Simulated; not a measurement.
# Stretching the Ag chain started as a zigzag, part 2 of 4

Aim: how do moment and conductance of the Ag chain started as a zigzag follow its length?

DFT PBE, plane waves, PAW; relaxation of a chain's period (the session's first sound run).

So far. Step 2 (The relaxed wire): The cell's length comes to 2.735 Å with no moment. That is -44 % against the start, more than a small adjustment.

## 3. At a strained period, period over the relaxed period 0.88, k-mesh 1×1×34

This step: DFT PBE, plane waves, PAW; relaxation at a fixed period.

The period is set to 0.88 times the relaxed one and the atoms relax within it: the two rows can move towards or away from each other, so bond angles take up part of the strain.

The cell differs from the one that the last finished run ended in (c 2.735 → 2.407 Å).

input.yaml reads:

```yaml
crystal:
  lattice:
    - [9.0, 0.0, 0.0]
    - [0.0, 7.5, 0.0]
    - [0.0, 0.0, 2.406888636]
  atoms:
    - { symbol: Ag, position: [0.366665248, 0.5, 0.0], spin: 0.5 }
    - { symbol: Ag, position: [0.633334752, 0.5, 0.5], spin: 0.5 }
magnetization:
  spin_polarized: true
kpoints:
  mp_grid: { grid: [1, 1, 34] }
scf:
  occupations: { method: fermi_dirac, width: 0.05 }
hamiltonian:
  xc: pbe
relax:
  max_steps: 40
```

Started as:

```bash
> dft run input.yaml --threads 4 --pin off --max-ram 8192MiB --backend cpu --events-out ev --progress --plain --runs-dir out
```

Numbers of over 12 decimals in the logs are rounded to 6 here.

Output:

```text
[...]
Crystal: 2 atoms, lattice volume = 162.465 Å³
Basis set: ecut = 420 eV, 3127 PW (Γ), exchange–correlation on 128×108×36 points (8 copies of the dense FFT grid, shifted against one another)
Bands: 24, of which v1, the nominal top of the filled ones, is band 19 counted from 1 (18 counted from 0)
Symmetry: 8 space group operations
[...]
k-points: 18 of 34
[...]
Starting moments: Σ|m| = 1 μB on 2 of 2 sites
[...]
SCF iter  12: F=-15178.540686 eV  HF=-15178.540686 eV  |F-HF|=1.53e-10  |Δ(HF+E_count)|=   1.95e-8  Δρ=5.25e-7 (↑5.01e-7 ↓5.25e-7)  dr2=9.54e-10  dr2_m=2.02e-10  M=0.000 μB ∫|m|=0.000 μB  ethr=1.87e-10  ⟨swp⟩=3.0  Hψ=2056  notcnv=0
[...]
SCF 1 converged in 12 iterations: F = -15178.540686 eV  dr2 = 9.54e-10
[...]
relax step   1: F+E_penalty+E_count = -15178.54068617 eV  Δ(F+E_penalty+E_count) = +0.000e0 eV  max|allowed force component| = 5.890e-1 eV/Å  Δτ_max = 0.0000 Å  (12 SCF iters, dr2 threshold 2.50e-6 eV, accepted)
[...]
SCF iter   7: F=-15178.573739 eV  HF=-15178.573739 eV  |F-HF|=2.11e-8  |Δ(HF+E_count)|=   1.70e-8  Δρ=2.30e-6 (↑2.22e-6 ↓2.30e-6)  dr2=6.03e-8  dr2_m=4.26e-9  M=0.000 μB ∫|m|=0.000 μB  ethr=1.04e-9  ⟨swp⟩=1.0  Hψ=2030  notcnv=0
[...]
SCF 2 converged in 7 iterations: F = -15178.573739 eV  dr2 = 6.03e-8
relax step   2: F+E_penalty+E_count = -15178.57373914 eV  Δ(F+E_penalty+E_count) = -3.305e-2 eV  max|allowed force component| = 6.504e-2 eV/Å  Δτ_max = 0.0749 Å  (7 SCF iters, dr2 threshold 2.17e-5 eV, accepted)
SCF iter   1: F=—  HF=-15178.574379 eV  |F-HF|=—  |Δ(HF+E_count)|=         —  Δρ=3.76e-4 (↑3.76e-4 ↓3.70e-4)  dr2=1.37e-4  dr2_m=1.65e-4  M=-0.000 μB ∫|m|=0.003 μB  β_m=0.30  ethr=3.05e-6  ⟨swp⟩=3.2  Hψ=2539  notcnv=0  defer=20
[...]
SCF iter   7: F=-15178.574446 eV  HF=-15178.574446 eV  |F-HF|=3.75e-10  |Δ(HF+E_count)|=   1.74e-9  Δρ=3.43e-7 (↑2.91e-7 ↓3.43e-7)  dr2=6.76e-10  dr2_m=2.64e-11  M=-0.000 μB ∫|m|=0.000 μB  ethr=2.10e-11  ⟨swp⟩=1.0  Hψ=2251  notcnv=0
[...]
SCF 3 converged in 7 iterations: F = -15178.574446 eV  dr2 = 6.76e-10
relax step   3: F+E_penalty+E_count = -15178.57444551 eV  Δ(F+E_penalty+E_count) = -7.064e-4 eV  max|allowed force component| = 3.437e-3 eV/Å  Δτ_max = 0.0112 Å  (7 SCF iters, dr2 threshold 2.64e-7 eV, accepted)
[...]
SCF iter   2: F=-15178.574446 eV  HF=-15178.574446 eV  |F-HF|=5.09e-11  |Δ(HF+E_count)|=  9.82e-11  Δρ=1.60e-7 (↑1.60e-7 ↓1.42e-7)  dr2=1.08e-10  dr2_m=1.74e-11  M=-0.000 μB ∫|m|=0.000 μB  ethr=1.76e-12  ⟨swp⟩=2.0  Hψ=1690  notcnv=0
[...]
SCF 4 converged in 2 iterations: F = -15178.574446 eV  dr2 = 1.08e-10
relax step   4: F+E_penalty+E_count = -15178.57444551 eV  Δ(F+E_penalty+E_count) = -3.274e-10 eV  max|allowed force component| = 3.452e-3 eV/Å  Δτ_max = 0.0000 Å  (2 SCF iters, accepted)
SCF converged after 2 iterations
Magnetization: -0.0000 μB (19.0000 up, 19.0000 down)
Absolute magnetization: 0.0000 μB (∫|ρ↑−ρ↓|, with the PAW one-centre terms)
[...]
Per-site moments (μB) at R_I (Å): [(-2.7206091301625916e-7, 0.992842), (-2.720609128949327e-7, 0.992842)]
Free energy (F): -15178.574446 eV
[...]
Internal energy: -15178.565536 eV  (E = F + TS)
E sigma→0 (E₀):  -15178.569991 eV
Entropy (-TS):   -0.008910 eV (-4.455 meV/atom)
Fermi energy:    0.044619 eV
[...]
--- Forces (eV/Å), atoms counted from 1 ---
  atom   1  Ag    -0.00345194     0.00000000     0.00000000
  atom   2  Ag     0.00345194     0.00000000     0.00000000
  max |Σ_I F_I| component: 4.34e-19 eV/Å
--- Relaxed structure (4 steps of the walk, 4 accepted, 0 SCFs on fresh bases) ---
  F+E_penalty+E_count = -15178.57444551 eV   max|allowed force component| = 3.452e-3 eV/Å
  atoms:
    - { symbol: Ag, position: [0.359592, 0.5, 0.0] }
    - { symbol: Ag, position: [0.640408, 0.5, 0.500000] }
```

It took 6.8 s on 4 threads of Arm Neoverse V2, shared host; peak memory 0.47 GiB; 25 s of CPU time.

The steps of the relaxation:

```
step  energy less that of the first step (eV)  largest force component (eV/Å)
   1                                   0.0000                          0.5890
   2                                  -0.0331                          0.0650
   3                                  -0.0338                          0.0034
   4                                  -0.0338                          0.0035
```

Forces are held to the 8 operations that the run works with; a distortion that breaks them can't arise in this run.

The atoms that moved most (Å):

```
atom      dx     dy     dz  length
 Ag1  -0.064  0.000  0.000   0.064
 Ag2   0.064  0.000  0.000   0.064
```

Final coordinates:

```cif
data_structure
_symmetry_space_group_name_H-M 'P 1'
_symmetry_Int_Tables_number 1
_cell_length_a 9.0000
_cell_length_b 7.5000
_cell_length_c 2.4069
_cell_angle_alpha 90.000
_cell_angle_beta 90.000
_cell_angle_gamma 90.000
_cell_volume 162.46
loop_
_atom_site_label
_atom_site_type_symbol
_atom_site_fract_x
_atom_site_fract_y
_atom_site_fract_z
_atom_site_occupancy
Ag1 Ag 0.35959 0.50000 0.00000 1
Ag2 Ag 0.64041 0.50000 0.50000 1
```

This step gave:

| Item | Value |
| --- | --- |
| energy at zero smearing | -15178.5700 eV |

The relaxation ends 17 meV an atom lower, with a largest force component of 0.0035 eV/Å. No moment survives the cycle: this start ends non-magnetic.

## 4. At a set period, period over the relaxed period 0.88, k-mesh 1×1×34

This step: DFT PBE, plane waves, PAW; channels and complex bands of a perfect chain.

The period is set to 0.88 times the relaxed one: the two rows can move towards or away from each other, so bond angles take up part of the strain.

input.yaml, the sections that differ from step 3:

```yaml
crystal:
  lattice:
    - [9.0, 0.0, 0.0]
    - [0.0, 7.5, 0.0]
    - [0.0, 0.0, 2.406888636]
  atoms:
    - { symbol: Ag, position: [0.3595921852, 0.5, 0.0], spin: 0.5 }
    - { symbol: Ag, position: [0.6404078148, 0.5, 0.5], spin: 0.5 }
output:
  transmission:
    e_range: [-2, 2]
    de: 0.035
    kmesh: [1, 1]
    reduced_basis: true
    leads: [[0, 0]]
  stress: true
# magnetization, kpoints, scf, hamiltonian: as in step 3
# relax: removed
```

Output:

```text
[...]
Crystal: 2 atoms, lattice volume = 162.465 Å³
Basis set: ecut = 420 eV, 3127 PW (Γ)
Bands: 24, of which v1, the nominal top of the filled ones, is band 19 counted from 1 (18 counted from 0)
Symmetry: 8 space group operations
[...]
k-points: 18 of 34
[...]
Starting moments: Σ|m| = 1 μB on 2 of 2 sites
[...]
SCF iter  14: F=-15178.574534 eV  HF=-15178.574534 eV  |F-HF|=2.36e-11  |Δ(HF+E_count)|=  4.40e-10  Δρ=9.15e-8 (↑9.06e-8 ↓9.15e-8)  dr2=1.88e-12  dr2_m=1.20e-11  M=0.000 μB ∫|m|=0.000 μB  ethr=1.18e-12  ⟨swp⟩=3.0  Hψ=2074  notcnv=0
SCF 1 converged in 14 iterations: F = -15178.574534 eV  dr2 = 1.88e-12
[...]
transmission: 6 of 36 steps passed
transmission: 9 of 36 steps passed
[...]
transmission: 36 of 36 steps passed
SCF converged after 14 iterations
Magnetization: 0.0000 μB (19.0000 up, 19.0000 down)
Absolute magnetization: 0.0000 μB (∫|ρ↑−ρ↓|, with the PAW one-centre terms)
[...]
Per-site moments (μB) at R_I (Å): [(-6.64755638407401e-8, 0.992842), (-6.647556363405669e-8, 0.992842)]
Free energy (F): -15178.574534 eV
[...]
Internal energy: -15178.565624 eV  (E = F + TS)
E sigma→0 (E₀):  -15178.570079 eV
Entropy (-TS):   -0.008910 eV (-4.455 meV/atom)
Fermi energy:    0.044633 eV
[...]
--- Stress (GPa, compression-positive) ---
        0.300792       0.000000       0.000000
        0.000000      -0.193926       0.000000
        0.000000       0.000000      10.741224
  P = ⅓ Tr σ = 3.6160 GPa (36.160 kbar)
--- Band table (eV; the first three rows and the last of 36) ---
  k-point 0 ↑: bands = [... 15 lower, -2.6729, -2.3031, -2.2126, -2.0275, -0.5679, 1.7186, 1.7417, 4.0239, ... 1 higher]
  k-point 1 ↑: bands = [... 15 lower, -2.7028, -2.3338, -2.2514, -2.0627, -0.5387, 1.7664, 1.7857, 4.0592, ... 1 higher]
  k-point 2 ↑: bands = [... 15 lower, -2.7859, -2.4229, -2.3623, -2.1585, -0.4545, 1.9041, 1.9132, 4.1630, ... 1 higher]
  k-point 17 ↓: bands = [... 15 lower, -3.1126, -2.0296, -2.0296, 3.7186, 3.7186, 7.3606, 7.3606, 8.7574, ... 1 higher]
--- Transmission ---
  basis      : 595 plane waves across, 3 finite elements along
  points     : 1, standing for a mesh of 1 x 1
  filling    : by the input's occupations and mesh, since the crystals that have channels conduct as metals do. If one of these is a semiconductor, that mesh has misplaced its level
  energies   : 115 from -2.000000 to 1.990000 eV about the Fermi level, 0.035000 eV apart; the leads are filled to 0.000000 eV, and channels, transmission and decay are at -0.005000 eV
  crystal 0  : Ag2, at the sites [0, 0], period 2.4069 Å: whole cells are its period
    offset         : up to 0.0000 Å between an atom of the period and one for which it stands
    filled         : 4.9 meV under the level at which it is neutral
    channels       : 2.000000e0 up, 2.000000e0 down
    conductance    : 2.2957e14 S/m² at 300 K; may be off by some 0.0 % by where its bands' edges are placed, 0.0 % from the distance to neutral
```

Run time: 45 s. Hardware: 4 threads; peak memory 0.62 GiB.

The column dr2 measures how far the density is from self-consistency, as an energy; F and HF (Harris–Foulkes) agree once it is small.

This step gave:

```yaml
energy_at_zero_smearing: -15178.5701 eV
channels_at_the_energy_nearest_the_fermi_level_spin_up: 2
channels_at_the_energy_nearest_the_fermi_level_spin_down: 2
conductance_of_the_lead_as_this_run_defines_it: 2.000 G₀
band_gap: 0 eV
```

The open channels of the lead by energy, zero at the Fermi level:

```
energy (eV)  spin up  spin down
     -2.000        1          1
     -1.895        1          1
     -1.790        1          1
     -1.685        1          1
     -1.615        1          1
     -1.510        1          1
     -1.405        1          1
     -1.300        1          1
     -1.195        1          1
     -1.090        1          1
     -0.985        1          1
     -0.915        1          1
     -0.810        1          1
     -0.705        1          1
     -0.600        2          2
     -0.495        2          2
     -0.390        2          2
     -0.285        2          2
     -0.215        2          2
     -0.110        2          2
     -0.005        2          2
      0.100        2          2
      0.205        2          2
      0.310        2          2
      0.415        2          2
      0.485        2          2
      0.590        2          2
      0.695        2          2
      0.800        2          2
      0.905        2          2
      1.010        2          2
      1.115        2          2
      1.185        2          2
      1.290        2          2
      1.395        2          2
      1.500        2          2
      1.605        2          2
      1.710        4          4
      1.815        4          4
      1.885        4          4
```

At the computed energy nearest the Fermi level there are 2 spin-up and 2 spin-down channels, and the thermal average gives 2.00 G₀.

## 5. At a strained period, period over the relaxed period 0.92, k-mesh 1×1×32

This step: DFT PBE, plane waves, PAW; relaxation at a fixed period.

The period is set to 0.92 times the relaxed one and the atoms relax within it: the two rows can move towards or away from each other, so bond angles take up part of the strain.

The cell differs from the one that the last finished run ended in (c 2.407 → 2.516 Å).

input.yaml, the sections that differ from step 4:

```yaml
crystal:
  lattice:
    - [9.0, 0.0, 0.0]
    - [0.0, 7.5, 0.0]
    - [0.0, 0.0, 2.5162926649]
  atoms:
    - { symbol: Ag, position: [0.366665248, 0.5, 0.0], spin: 0.5 }
    - { symbol: Ag, position: [0.633334752, 0.5, 0.5], spin: 0.5 }
kpoints:
  mp_grid: { grid: [1, 1, 32] }
relax:
  max_steps: 40
# magnetization, scf, hamiltonian: as in step 4
# output: removed
```

Output:

```text
[...]
Crystal: 2 atoms, lattice volume = 169.850 Å³
Basis set: ecut = 420 eV, 3319 PW (Γ), exchange–correlation on 128×108×36 points (8 copies of the dense FFT grid, shifted against one another)
Bands: 24, of which v1, the nominal top of the filled ones, is band 19 counted from 1 (18 counted from 0)
Symmetry: 8 space group operations
[...]
k-points: 17 of 32
[...]
--- Forces (eV/Å), atoms counted from 1 ---
  atom   1  Ag     0.00006496     0.00000000     0.00000000
  atom   2  Ag    -0.00006496     0.00000000     0.00000000
  max |Σ_I F_I| component: 1.36e-20 eV/Å
--- Relaxed structure (4 steps of the walk, 4 accepted, 0 SCFs on fresh bases) ---
  F+E_penalty+E_count = -15178.93925468 eV   max|allowed force component| = 6.496e-5 eV/Å
  atoms:
    - { symbol: Ag, position: [0.361593, 0.5, 0.0] }
    - { symbol: Ag, position: [0.638407, 0.5, 0.5] }
[key lines of the parts left out:]
SCF converged after 6 iterations
Magnetization: 0.0000 μB (19.0000 up, 19.0000 down)
Free energy (F): -15178.939255 eV
Fermi energy:    -0.102205 eV
```

The job ended after 7.6 s (4 threads; peak memory 0.47 GiB; 29 s of CPU time).

The steps of the relaxation:

```
step  energy less that of the first step (eV)  largest force component (eV/Å)
   1                                   0.0000                          0.4212
   2                                  -0.0162                          0.1189
   3                                  -0.0181                          0.0202
   4                                  -0.0182                          0.0001
```

The run keeps the 8 symmetry operations that it works with, so distortions that break them were not tested.

The atoms that moved most (Å):

```
atom      dx     dy     dz  length
 Ag1  -0.046  0.000  0.000   0.046
 Ag2   0.046  0.000  0.000   0.046
```

The relaxed structure:

```
Ag
1.0
     9.00000    0.00000    0.00000
     0.00000    7.50000    0.00000
     0.00000    0.00000    2.51629
Ag
2
Direct
  0.36159 0.50000 0.00000
  0.63841 0.50000 0.50000
```

The relaxation ends 9.1 meV an atom lower, with a largest force component of 6.5e-5 eV/Å. The starting moments have collapsed: the run ends non-magnetic.

## 6. The chain at a fixed length, period over the relaxed period 0.92, k-mesh 1×1×32

This step: DFT PBE, plane waves, PAW; channels and complex bands of a perfect chain.

The period is set to 0.92 times the relaxed one: the two rows can move towards or away from each other, so bond angles take up part of the strain.

input.yaml, the sections that differ from step 5:

```yaml
crystal:
  lattice:
    - [9.0, 0.0, 0.0]
    - [0.0, 7.5, 0.0]
    - [0.0, 0.0, 2.5162926649]
  atoms:
    - { symbol: Ag, position: [0.3615927528, 0.5, 0.0], spin: 0.5 }
    - { symbol: Ag, position: [0.6384072472, 0.5, 0.5], spin: 0.5 }
output:
  transmission:
    e_range: [-2, 2]
    de: 0.035
    kmesh: [1, 1]
    reduced_basis: true
    leads: [[0, 0]]
  stress: true
# magnetization, kpoints, scf, hamiltonian: as in step 5
# relax: removed
```

Output:

```text
[...]
Crystal: 2 atoms, lattice volume = 169.850 Å³
Basis set: ecut = 420 eV, 3319 PW (Γ)
Bands: 24, of which v1, the nominal top of the filled ones, is band 19 counted from 1 (18 counted from 0)
Symmetry: 8 space group operations
[...]
k-points: 17 of 32
[...]
Starting moments: Σ|m| = 1 μB on 2 of 2 sites
[...]
--- Transmission ---
  basis      : 595 plane waves across, 4 finite elements along
  points     : 1, standing for a mesh of 1 x 1
[...]
crystal 0  : Ag2, at the sites [0, 0], period 2.5163 Å: whole cells are its period
[...]
filled         : 27.5 meV over the level at which it is neutral
    channels       : 2.000000e0 up, 2.000000e0 down
[...]
[key lines of the parts left out:]
SCF converged after 14 iterations
Magnetization: 0.0000 μB (19.0000 up, 19.0000 down)
Free energy (F): -15178.939307 eV
Fermi energy:    -0.102202 eV
P = ⅓ Tr σ = 1.7685 GPa (17.685 kbar)
```

The job ended after 56 s (4 threads; peak memory 0.72 GiB).

At the computed energy nearest the Fermi level there are 2 spin-up and 2 spin-down channels, and the thermal average gives 2.00 G₀.

## 7. Strain along the wire, period over the relaxed period 0.96, k-mesh 1×1×31

This step: DFT PBE, plane waves, PAW; relaxation at a fixed period.

The period is set to 0.96 times the relaxed one and the atoms relax within it: the two rows can move towards or away from each other, so bond angles take up part of the strain.

The cell differs from the one that the last finished run ended in (c 2.516 → 2.626 Å).

input.yaml, the sections that differ from step 6:

```yaml
crystal:
  lattice:
    - [9.0, 0.0, 0.0]
    - [0.0, 7.5, 0.0]
    - [0.0, 0.0, 2.6256966938]
  atoms:
    - { symbol: Ag, position: [0.366665248, 0.5, 0.0], spin: 0.5 }
    - { symbol: Ag, position: [0.633334752, 0.5, 0.5], spin: 0.5 }
kpoints:
  mp_grid: { grid: [1, 1, 31] }
relax:
  max_steps: 40
# magnetization, scf, hamiltonian: as in step 6
# output: removed
```

Output:

```text
[...]
Crystal: 2 atoms, lattice volume = 177.235 Å³
Basis set: ecut = 420 eV, 3491 PW (Γ), exchange–correlation on 128×108×36 points (8 copies of the dense FFT grid, shifted against one another)
Bands: 24, of which v1, the nominal top of the filled ones, is band 19 counted from 1 (18 counted from 0)
Symmetry: 8 space group operations
[...]
k-points: 16 of 31
[...]
--- Forces (eV/Å), atoms counted from 1 ---
  atom   1  Ag    -0.00834391    -0.00000000     0.00000000
  atom   2  Ag     0.00834391     0.00000000     0.00000000
  max |Σ_I F_I| component: 1.73e-18 eV/Å
--- Relaxed structure (4 steps of the walk, 4 accepted, 0 SCFs on fresh bases) ---
  F+E_penalty+E_count = -15179.10182124 eV   max|allowed force component| = 8.344e-3 eV/Å
  atoms:
    - { symbol: Ag, position: [0.364245, 0.500000, 0.0] }
    - { symbol: Ag, position: [0.635755, 0.500000, 0.5] }
[key lines of the parts left out:]
SCF converged after 4 iterations
Magnetization: -0.0000 μB (19.0000 up, 19.0000 down)
Free energy (F): -15179.101821 eV
Fermi energy:    -0.252133 eV
```

Run time: 7.3 s. Hardware: 4 threads; peak memory 0.47 GiB; 28 s of CPU time.

Relaxation path:

```
step  energy less that of the first step (eV)  largest force component (eV/Å)
   1                                   0.0000                          0.2045
   2                                  -0.0033                          0.0958
   3                                  -0.0045                          0.0083
   4                                  -0.0045                          0.0083
```

The run keeps the 8 symmetry operations that it works with, so distortions that break them were not tested.

The atoms that moved most (Å):

```
atom      dx     dy     dz  length
 Ag1  -0.022  0.000  0.000   0.022
 Ag2   0.022  0.000  0.000   0.022
```

Final coordinates:

```xyz
2
Lattice="9.0000 0.0000 0.0000 0.0000 7.5000 0.0000 0.0000 0.0000 2.6257" Properties=species:S:1:pos:R:3
Ag    3.2782    3.7500    0.0000
Ag    5.7218    3.7500    1.3128
```

The relaxation ends 2.3 meV an atom lower, with a largest force component of 0.0083 eV/Å. No moment survives the cycle: this start ends non-magnetic.

(Part 2 of 4 ends here.)

[Logs are printed without paths, hosts, clocks, repeated set-up lines and the standing remarks that a program may print on its own settings, such as how far it seeks lower states.]

[Hosts, paths, dates, database ids (printed as entryN), source tags and the programs' standing remarks are cut or masked in the printed files.]
